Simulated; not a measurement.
# A breaking trace: CO along the axis, between Pt (111) faces with pyramids, part 4 of 6

Wanted: the geometry, energy and conductance at each step of a pull.

DFT PBE, plane waves, PAW; relaxation of a junction, electrodes held but for their tips (the session's first sound run).

So far, conductance of the junction (G₀): step 3 (the open system, displacement 0 Å) 0.133; step 5 (displacement 0.3 Å) 0.0518.

### 7. Transmission, displacement 0.6 Å

This step: DFT PBE, plane waves, PAW; transmission of a junction between electrodes.

The transmission is computed for this geometry in the same way.

File input.yaml:

```yaml
crystal:
  lattice:
    - [8.4216417639, 0.0, 0.0]
    - [4.210820882, 7.2933557091, 0.0]
    - [0.0, 0.0, 26.0936338385]
  atoms:
    - { symbol: Pt, position: [0.722222222, 0.722222222, 0.0] }
    - { symbol: Pt, position: [0.722222222, 0.055555556, 0.0] }
    - { symbol: Pt, position: [0.722222222, 0.388888889, 0.0] }
    - { symbol: Pt, position: [0.055555556, 0.722222222, 0.0] }
    - { symbol: Pt, position: [0.0555555557, 0.0555555557, 0.0] }
    - { symbol: Pt, position: [0.0555555557, 0.3888888887, 0.0] }
    - { symbol: Pt, position: [0.388888889, 0.722222222, 0.0] }
    - { symbol: Pt, position: [0.3888888887, 0.0555555557, 0.0] }
    - { symbol: Pt, position: [0.388888889, 0.388888889, 0.0] }
    - { symbol: Pt, position: [0.8333333333, 0.8333333333, 0.087840605] }
    - { symbol: Pt, position: [0.833333333, 0.166666667, 0.087840605] }
    - { symbol: Pt, position: [0.833333333, 0.5, 0.087840605] }
    - { symbol: Pt, position: [0.166666667, 0.833333333, 0.087840605] }
    - { symbol: Pt, position: [0.1666666667, 0.1666666667, 0.087840605] }
    - { symbol: Pt, position: [0.166666667, 0.5, 0.087840605] }
    - { symbol: Pt, position: [0.5, 0.833333333, 0.087840605] }
    - { symbol: Pt, position: [0.5, 0.166666667, 0.087840605] }
    - { symbol: Pt, position: [0.5, 0.5, 0.087840605] }
    - { symbol: Pt, position: [0.9444444443, 0.9444444443, 0.175681209] }
    - { symbol: Pt, position: [0.944444444, 0.277777778, 0.175681209] }
    - { symbol: Pt, position: [0.9444444443, 0.6111111113, 0.175681209] }
    - { symbol: Pt, position: [0.277777778, 0.944444444, 0.175681209] }
    - { symbol: Pt, position: [0.277777778, 0.277777778, 0.175681209] }
    - { symbol: Pt, position: [0.277777778, 0.611111111, 0.175681209] }
    - { symbol: Pt, position: [0.6111111113, 0.9444444443, 0.175681209] }
    - { symbol: Pt, position: [0.611111111, 0.277777778, 0.175681209] }
    - { symbol: Pt, position: [0.611111111, 0.611111111, 0.175681209] }
    - { symbol: Pt, position: [0.3908237111, 0.3908237111, 0.257094069] }
    - { symbol: Pt, position: [0.7183525779, 0.3908237111, 0.257094069] }
    - { symbol: Pt, position: [0.3908237111, 0.7183525779, 0.257094069] }
    - { symbol: Pt, position: [0.5, 0.5, 0.3380992357] }
    - { symbol: C, position: [0.5, 0.5, 0.4086819809] }
    - { symbol: O, position: [0.5, 0.5, 0.4532133691] }
    - { symbol: Pt, position: [0.5, 0.5, 0.5789645935] }
    - { symbol: Pt, position: [0.6115799981, 0.6115799981, 0.6553667439] }
    - { symbol: Pt, position: [0.2768400038, 0.6115799981, 0.6553667439] }
    - { symbol: Pt, position: [0.6115799981, 0.2768400038, 0.6553667439] }
    - { symbol: Pt, position: [0.388888889, 0.388888889, 0.736478186] }
    - { symbol: Pt, position: [0.388888889, 0.722222222, 0.736478186] }
    - { symbol: Pt, position: [0.3888888887, 0.0555555557, 0.736478186] }
    - { symbol: Pt, position: [0.722222222, 0.388888889, 0.736478186] }
    - { symbol: Pt, position: [0.722222222, 0.722222222, 0.736478186] }
    - { symbol: Pt, position: [0.722222222, 0.055555556, 0.736478186] }
    - { symbol: Pt, position: [0.0555555557, 0.3888888887, 0.736478186] }
    - { symbol: Pt, position: [0.055555556, 0.722222222, 0.736478186] }
    - { symbol: Pt, position: [0.0555555557, 0.0555555557, 0.736478186] }
    - { symbol: Pt, position: [0.5, 0.5, 0.824318791] }
    - { symbol: Pt, position: [0.5, 0.833333333, 0.824318791] }
    - { symbol: Pt, position: [0.5, 0.166666667, 0.824318791] }
    - { symbol: Pt, position: [0.833333333, 0.5, 0.824318791] }
    - { symbol: Pt, position: [0.8333333333, 0.8333333333, 0.824318791] }
    - { symbol: Pt, position: [0.833333333, 0.166666667, 0.824318791] }
    - { symbol: Pt, position: [0.166666667, 0.5, 0.824318791] }
    - { symbol: Pt, position: [0.166666667, 0.833333333, 0.824318791] }
    - { symbol: Pt, position: [0.1666666667, 0.1666666667, 0.824318791] }
    - { symbol: Pt, position: [0.611111111, 0.611111111, 0.912159395] }
    - { symbol: Pt, position: [0.6111111113, 0.9444444443, 0.912159395] }
    - { symbol: Pt, position: [0.611111111, 0.277777778, 0.912159395] }
    - { symbol: Pt, position: [0.9444444443, 0.6111111113, 0.912159395] }
    - { symbol: Pt, position: [0.9444444443, 0.9444444443, 0.912159395] }
    - { symbol: Pt, position: [0.944444444, 0.277777778, 0.912159395] }
    - { symbol: Pt, position: [0.277777778, 0.611111111, 0.912159395] }
    - { symbol: Pt, position: [0.277777778, 0.944444444, 0.912159395] }
    - { symbol: Pt, position: [0.277777778, 0.277777778, 0.912159395] }
kpoints:
  mp_grid: { grid: [4, 4, 1] }
scf:
  occupations: { method: fermi_dirac, width: 0.1 }
hamiltonian:
  xc: pbe
output:
  transmission:
    leads: [[55, 0]]
    e_range: [-0.42, 0.42]
    de: 0.035
    kmesh: [4, 4]
  write_potential: true
  write_density: true
  volumetric_format: npy
```

Command:

```sh
dft run input.yaml --threads 16 --pin off --max-ram 61440MiB --backend cuda --events-out ev --progress --plain --runs-dir out --max-vram 78GiB
```

Numbers of over 12 decimals in the logs are rounded to 6 here.

Log:

```text
[...]
Crystal: 64 atoms, lattice volume = 1602.724 Å³
Basis set: ecut = 420 eV, 31305 PW (Γ)
Bands: 676, of which v1, the nominal top of the filled ones, is band 563 counted from 1 (562 counted from 0)
Symmetry: 6 space group operations
[...]
k-points: 4 of 16 (time reversal used)
[...]
transmission: 180 of 180 steps passed
[...]
SCF converged after 12 iterations
[...]
--- Transmission ---
  basis      : 547 plane waves across, 45 finite elements along
  points     : 4, standing for a mesh of 4 x 4
  on the GPU : 4 of these points
[...]
filled         : 25.0 meV over the level at which it is neutral
    channels       : 1.606250e1 a spin
[...]
junction   : crystal 0 to crystal 0, -0.45 to 23.35 Å
    transmission   : 1.803535e-2 a spin
[...]
resistance     : 3.7643e-1 Ω µm² beyond half of each lead's own
```

Run time: 2.1 min. Hardware: 1 × NVIDIA GB200 with 16 threads of Arm Neoverse V2, shared host; peak memory 6.6 GiB.

The conductance is 0.0210 G₀. The conductance is 0.41 times that of the last run that gave one. The lead's Hamiltonian steps by 62.3 meV, which the program calls too much for a lead. The largest term of the program's error estimate is 414 %, from band edges of the leads and from resonances.

### 8. Relaxation of the scattering region, displacement 0.9 Å

This step: DFT PBE, plane waves, PAW; relaxation of a junction, electrodes held but for their tips.

The electrodes are moved to a displacement of 0.9 Å, starting from the last relaxed geometry, with the added length put in thirds behind each tip atom and into one gap between the tips; the free atoms then relax.

The cell differs from the one that the last finished run ended in (c 26.094 → 26.394 Å).

File input.yaml:

```yaml
crystal:
  lattice:
    - [8.4216417639, 0.0, 0.0]
    - [4.210820882, 7.2933557091, 0.0]
    - [0.0, 0.0, 26.3936338385]
  atoms:
    - { symbol: Pt, position: [0.722222222, 0.722222222, 0.0] }
    - { symbol: Pt, position: [0.722222222, 0.055555556, 0.0] }
    - { symbol: Pt, position: [0.722222222, 0.388888889, 0.0] }
    - { symbol: Pt, position: [0.055555556, 0.722222222, 0.0] }
    - { symbol: Pt, position: [0.055555556, 0.055555556, 0.0] }
    - { symbol: Pt, position: [0.055555556, 0.388888889, 0.0] }
    - { symbol: Pt, position: [0.388888889, 0.722222222, 0.0] }
    - { symbol: Pt, position: [0.388888889, 0.055555556, 0.0] }
    - { symbol: Pt, position: [0.388888889, 0.388888889, 0.0] }
    - { symbol: Pt, position: [0.833333333, 0.833333333, 0.086842176] }
    - { symbol: Pt, position: [0.833333333, 0.166666667, 0.086842176] }
    - { symbol: Pt, position: [0.833333333, 0.5, 0.086842176] }
    - { symbol: Pt, position: [0.166666667, 0.833333333, 0.086842176] }
    - { symbol: Pt, position: [0.166666667, 0.166666667, 0.086842176] }
    - { symbol: Pt, position: [0.166666667, 0.5, 0.086842176] }
    - { symbol: Pt, position: [0.5, 0.833333333, 0.086842176] }
    - { symbol: Pt, position: [0.5, 0.166666667, 0.086842176] }
    - { symbol: Pt, position: [0.5, 0.5, 0.086842176] }
    - { symbol: Pt, position: [0.944444444, 0.944444444, 0.17368435] }
    - { symbol: Pt, position: [0.944444444, 0.277777778, 0.17368435] }
    - { symbol: Pt, position: [0.944444444, 0.611111111, 0.17368435] }
    - { symbol: Pt, position: [0.277777778, 0.944444444, 0.17368435] }
    - { symbol: Pt, position: [0.277777778, 0.277777778, 0.17368435] }
    - { symbol: Pt, position: [0.277777778, 0.611111111, 0.17368435] }
    - { symbol: Pt, position: [0.611111111, 0.944444444, 0.17368435] }
    - { symbol: Pt, position: [0.611111111, 0.277777778, 0.17368435] }
    - { symbol: Pt, position: [0.611111111, 0.611111111, 0.17368435] }
    - { symbol: Pt, position: [0.390823711, 0.390823711, 0.254171841] }
    - { symbol: Pt, position: [0.718352578, 0.390823711, 0.254171841] }
    - { symbol: Pt, position: [0.390823711, 0.718352578, 0.254171841] }
    - { symbol: Pt, position: [0.5, 0.5, 0.338045065] }
    - { symbol: C, position: [0.5, 0.5, 0.40782554] }
    - { symbol: O, position: [0.5, 0.5, 0.45563956] }
    - { symbol: Pt, position: [0.5, 0.5, 0.579961448] }
    - { symbol: Pt, position: [0.611579998, 0.611579998, 0.659283976] }
    - { symbol: Pt, position: [0.276840004, 0.611579998, 0.659283976] }
    - { symbol: Pt, position: [0.611579998, 0.276840004, 0.659283976] }
    - { symbol: Pt, position: [0.388888889, 0.388888889, 0.739473474] }
    - { symbol: Pt, position: [0.388888889, 0.722222222, 0.739473474] }
    - { symbol: Pt, position: [0.388888889, 0.055555556, 0.739473474] }
    - { symbol: Pt, position: [0.722222222, 0.388888889, 0.739473474] }
    - { symbol: Pt, position: [0.722222222, 0.722222222, 0.739473474] }
    - { symbol: Pt, position: [0.722222222, 0.055555556, 0.739473474] }
    - { symbol: Pt, position: [0.055555556, 0.388888889, 0.739473474] }
    - { symbol: Pt, position: [0.055555556, 0.722222222, 0.739473474] }
    - { symbol: Pt, position: [0.055555556, 0.055555556, 0.739473474] }
    - { symbol: Pt, position: [0.5, 0.5, 0.82631565] }
    - { symbol: Pt, position: [0.5, 0.833333333, 0.82631565] }
    - { symbol: Pt, position: [0.5, 0.166666667, 0.82631565] }
    - { symbol: Pt, position: [0.833333333, 0.5, 0.82631565] }
    - { symbol: Pt, position: [0.833333333, 0.833333333, 0.82631565] }
    - { symbol: Pt, position: [0.833333333, 0.166666667, 0.82631565] }
    - { symbol: Pt, position: [0.166666667, 0.5, 0.82631565] }
    - { symbol: Pt, position: [0.166666667, 0.833333333, 0.82631565] }
    - { symbol: Pt, position: [0.166666667, 0.166666667, 0.82631565] }
    - { symbol: Pt, position: [0.611111111, 0.611111111, 0.913157824] }
    - { symbol: Pt, position: [0.611111111, 0.944444444, 0.913157824] }
    - { symbol: Pt, position: [0.611111111, 0.277777778, 0.913157824] }
    - { symbol: Pt, position: [0.944444444, 0.611111111, 0.913157824] }
    - { symbol: Pt, position: [0.944444444, 0.944444444, 0.913157824] }
    - { symbol: Pt, position: [0.944444444, 0.277777778, 0.913157824] }
    - { symbol: Pt, position: [0.277777778, 0.611111111, 0.913157824] }
    - { symbol: Pt, position: [0.277777778, 0.944444444, 0.913157824] }
    - { symbol: Pt, position: [0.277777778, 0.277777778, 0.913157824] }
kpoints:
  mp_grid: { grid: [2, 2, 1] }
scf:
  occupations: { method: fermi_dirac, width: 0.1 }
hamiltonian:
  xc: pbe
relax:
  constraints:
    - { sites: [0, 1, 2, 3, 4, 5, 6, 7, 8, 9, 10, 11, 12, 13, 14, 15, 16, 17, 18, 19, 20, 21, 22, 23, 24, 25, 26, 37, 38, 39, 40, 41, 42, 43, 44, 45, 46, 47, 48, 49, 50, 51, 52, 53, 54, 55, 56, 57, 58, 59, 60, 61, 62, 63] }
  f_tol: 0.05
  max_steps: 45
```

Log:

```text
[...]
Crystal: 64 atoms, lattice volume = 1621.151 Å³
Basis set: ecut = 420 eV, 31655 PW (Γ), exchange–correlation on 120×120×360 points (8 copies of the dense FFT grid, shifted against one another)
Bands: 676, of which v1, the nominal top of the filled ones, is band 563 counted from 1 (562 counted from 0)
Symmetry: 6 space group operations
[...]
k-points: 2 of 4
[...]
- { symbol: Pt, position: [0.388888889, 0.722222, 0.0] }
    - { symbol: Pt, position: [0.388889, 0.055556, 0.0] }
    - { symbol: Pt, position: [0.388888889, 0.388889, 0.0] }
[...]
- { symbol: C, position: [0.500000, 0.5, 0.403957] }
    - { symbol: O, position: [0.500000, 0.5, 0.447909] }
[...]
- { symbol: Pt, position: [0.944444444, 0.277778, 0.913158] }
    - { symbol: Pt, position: [0.277777778, 0.611111111, 0.913158] }
    - { symbol: Pt, position: [0.277777778, 0.944444, 0.913158] }
    - { symbol: Pt, position: [0.277778, 0.277778, 0.913158] }
[key lines of the parts left out:]
SCF converged after 5 iterations
```

Elapsed: 7.3 s, on 1 × NVIDIA GB200 with 16 threads; peak memory 1.6 GiB.

Step by step:

| step | energy less that of the first step (eV) | largest force component (eV/Å) |
| --- | --- | --- |
| 1 | 0.0000 | 6.6879 |
| 2 | -0.3602 | 2.5924 |
| 3 | -0.4907 | 0.6092 |
| 4 | -0.4964 | 0.0408 |
| 5 | -0.4964 | 0.0410 |

Forces are held to the 6 operations that the run works with; a distortion that breaks them can't arise in this run.

The atoms that moved most (Å):

| atom | dx | dy | dz | length |
| --- | --- | --- | --- | --- |
| O33 | 0.000 | 0.000 | -0.204 | 0.204 |
| Pt31 | 0.000 | 0.000 | -0.103 | 0.103 |
| Pt34 | 0.000 | 0.000 | 0.103 | 0.103 |
| C32 | 0.000 | 0.000 | -0.102 | 0.102 |

The largest force component on a free atom ends at 0.041 eV/Å, under the limit of 0.05. The apex atoms end 6.59 Å apart, and their nearest bridge atoms lie at 1.84 Å (Pt–C) and 3.59 Å (Pt–O).

### 9. Transmission between the leads, displacement 0.9 Å

This step: DFT PBE, plane waves, PAW; transmission of a junction between electrodes.

The transmission is computed for this geometry in the same way.

File input.yaml:

```yaml
crystal:
  lattice:
    - [8.4216417639, 0.0, 0.0]
    - [4.210820882, 7.2933557091, 0.0]
    - [0.0, 0.0, 26.3936338385]
  atoms:
    - { symbol: Pt, position: [0.722222222, 0.722222222, 0.0] }
    - { symbol: Pt, position: [0.722222222, 0.055555556, 0.0] }
    - { symbol: Pt, position: [0.722222222, 0.388888889, 0.0] }
    - { symbol: Pt, position: [0.055555556, 0.722222222, 0.0] }
    - { symbol: Pt, position: [0.0555555557, 0.0555555557, 0.0] }
    - { symbol: Pt, position: [0.0555555557, 0.3888888887, 0.0] }
    - { symbol: Pt, position: [0.388888889, 0.722222222, 0.0] }
    - { symbol: Pt, position: [0.3888888887, 0.0555555557, 0.0] }
    - { symbol: Pt, position: [0.388888889, 0.388888889, 0.0] }
    - { symbol: Pt, position: [0.8333333333, 0.8333333333, 0.086842176] }
    - { symbol: Pt, position: [0.833333333, 0.166666667, 0.086842176] }
    - { symbol: Pt, position: [0.833333333, 0.5, 0.086842176] }
    - { symbol: Pt, position: [0.166666667, 0.833333333, 0.086842176] }
    - { symbol: Pt, position: [0.1666666667, 0.1666666667, 0.086842176] }
    - { symbol: Pt, position: [0.166666667, 0.5, 0.086842176] }
    - { symbol: Pt, position: [0.5, 0.833333333, 0.086842176] }
    - { symbol: Pt, position: [0.5, 0.166666667, 0.086842176] }
    - { symbol: Pt, position: [0.5, 0.5, 0.086842176] }
    - { symbol: Pt, position: [0.9444444443, 0.9444444443, 0.17368435] }
    - { symbol: Pt, position: [0.944444444, 0.277777778, 0.17368435] }
    - { symbol: Pt, position: [0.9444444443, 0.6111111113, 0.17368435] }
    - { symbol: Pt, position: [0.277777778, 0.944444444, 0.17368435] }
    - { symbol: Pt, position: [0.277777778, 0.277777778, 0.17368435] }
    - { symbol: Pt, position: [0.277777778, 0.611111111, 0.17368435] }
    - { symbol: Pt, position: [0.6111111113, 0.9444444443, 0.17368435] }
    - { symbol: Pt, position: [0.611111111, 0.277777778, 0.17368435] }
    - { symbol: Pt, position: [0.611111111, 0.611111111, 0.17368435] }
    - { symbol: Pt, position: [0.3908130553, 0.3908130553, 0.2541570649] }
    - { symbol: Pt, position: [0.7183738894, 0.3908130553, 0.2541570649] }
    - { symbol: Pt, position: [0.3908130553, 0.7183738894, 0.2541570649] }
    - { symbol: Pt, position: [0.5, 0.5, 0.3341328325] }
    - { symbol: C, position: [0.5, 0.5, 0.4039574433] }
    - { symbol: O, position: [0.5, 0.5, 0.4479090121] }
    - { symbol: Pt, position: [0.5, 0.5, 0.5838728786] }
    - { symbol: Pt, position: [0.6116711471, 0.6116711471, 0.6592990321] }
    - { symbol: Pt, position: [0.2766577059, 0.6116711471, 0.6592990321] }
    - { symbol: Pt, position: [0.6116711471, 0.2766577059, 0.6592990321] }
    - { symbol: Pt, position: [0.388888889, 0.388888889, 0.739473474] }
    - { symbol: Pt, position: [0.388888889, 0.722222222, 0.739473474] }
    - { symbol: Pt, position: [0.3888888887, 0.0555555557, 0.739473474] }
    - { symbol: Pt, position: [0.722222222, 0.388888889, 0.739473474] }
    - { symbol: Pt, position: [0.722222222, 0.722222222, 0.739473474] }
    - { symbol: Pt, position: [0.722222222, 0.055555556, 0.739473474] }
    - { symbol: Pt, position: [0.0555555557, 0.3888888887, 0.739473474] }
    - { symbol: Pt, position: [0.055555556, 0.722222222, 0.739473474] }
    - { symbol: Pt, position: [0.0555555557, 0.0555555557, 0.739473474] }
    - { symbol: Pt, position: [0.5, 0.5, 0.82631565] }
    - { symbol: Pt, position: [0.5, 0.833333333, 0.82631565] }
    - { symbol: Pt, position: [0.5, 0.166666667, 0.82631565] }
    - { symbol: Pt, position: [0.833333333, 0.5, 0.82631565] }
    - { symbol: Pt, position: [0.8333333333, 0.8333333333, 0.82631565] }
    - { symbol: Pt, position: [0.833333333, 0.166666667, 0.82631565] }
    - { symbol: Pt, position: [0.166666667, 0.5, 0.82631565] }
    - { symbol: Pt, position: [0.166666667, 0.833333333, 0.82631565] }
    - { symbol: Pt, position: [0.1666666667, 0.1666666667, 0.82631565] }
    - { symbol: Pt, position: [0.611111111, 0.611111111, 0.913157824] }
    - { symbol: Pt, position: [0.6111111113, 0.9444444443, 0.913157824] }
    - { symbol: Pt, position: [0.611111111, 0.277777778, 0.913157824] }
    - { symbol: Pt, position: [0.9444444443, 0.6111111113, 0.913157824] }
    - { symbol: Pt, position: [0.9444444443, 0.9444444443, 0.913157824] }
    - { symbol: Pt, position: [0.944444444, 0.277777778, 0.913157824] }
    - { symbol: Pt, position: [0.277777778, 0.611111111, 0.913157824] }
    - { symbol: Pt, position: [0.277777778, 0.944444444, 0.913157824] }
    - { symbol: Pt, position: [0.277777778, 0.277777778, 0.913157824] }
kpoints:
  mp_grid: { grid: [4, 4, 1] }
scf:
  occupations: { method: fermi_dirac, width: 0.1 }
hamiltonian:
  xc: pbe
output:
  transmission:
    leads: [[55, 0]]
    e_range: [-0.42, 0.42]
    de: 0.035
    kmesh: [4, 4]
  write_potential: true
  write_density: true
  volumetric_format: npy
```

Log:

```text
[...]
Crystal: 64 atoms, lattice volume = 1621.151 Å³
Basis set: ecut = 420 eV, 31655 PW (Γ)
Bands: 676, of which v1, the nominal top of the filled ones, is band 563 counted from 1 (562 counted from 0)
Symmetry: 6 space group operations
[...]
k-points: 4 of 16 (time reversal used)
[...]
transmission: 180 of 180 steps passed
[...]
SCF converged after 12 iterations
[...]
--- Transmission ---
  basis      : 547 plane waves across, 45 finite elements along
  points     : 4, standing for a mesh of 4 x 4
  on the GPU : 4 of these points
[...]
filled         : 24.9 meV over the level at which it is neutral
    channels       : 1.606250e1 a spin
[...]
junction   : crystal 0 to crystal 0, -0.45 to 23.65 Å
    transmission   : 8.061374e-3 a spin
[...]
resistance     : 8.5908e-1 Ω µm² beyond half of each lead's own
```

Run time: 2.3 min. Hardware: 1 × NVIDIA GB200 with 16 threads; peak memory 6.5 GiB; 18 min of CPU time.

Transmission, one spin against energy, zero at the Fermi level:

energy (eV), transmission, one spin and a bar from the least value:
```
   -0.420     0.0113 ##########
   -0.385     0.0126 #############
   -0.350     0.0149 ####################
   -0.315     0.0168 #########################
   -0.245     0.0184 ##############################
   -0.210     0.0152 #####################
   -0.175     0.0138 #################
   -0.140     0.0124 #############
   -0.105     0.0114 ##########
   -0.070     0.0134 ################
   -0.035     0.0109 #########
    0.000     0.0081 #
    0.035     0.0087 ##
    0.070     0.0078 
    0.105     0.0086 ##
    0.140     0.0092 ####
    0.175     0.0097 #####
    0.210     0.0097 #####
    0.245     0.0096 #####
    0.280     0.0099 ######
    0.315     0.0098 ######
    0.350     0.0095 #####
    0.385     0.0093 ####
    0.420     0.0092 ####
```

The conductance is 0.00922 G₀. The conductance is 0.44 times that of the last run that gave one. The lead's Hamiltonian steps by 62.4 meV, which the program calls too much for a lead. The largest term of the program's error estimate is 294 %, from band edges of the leads and from resonances.

[end of part 4 of 6]

[Logs are printed without paths, hosts, clocks, repeated set-up lines and the standing remarks that a program may print on its own settings, such as how far it seeks lower states.]

[Hosts, paths, dates, database ids (printed as entryN), source tags and the programs' standing remarks are cut or masked in the printed files.]
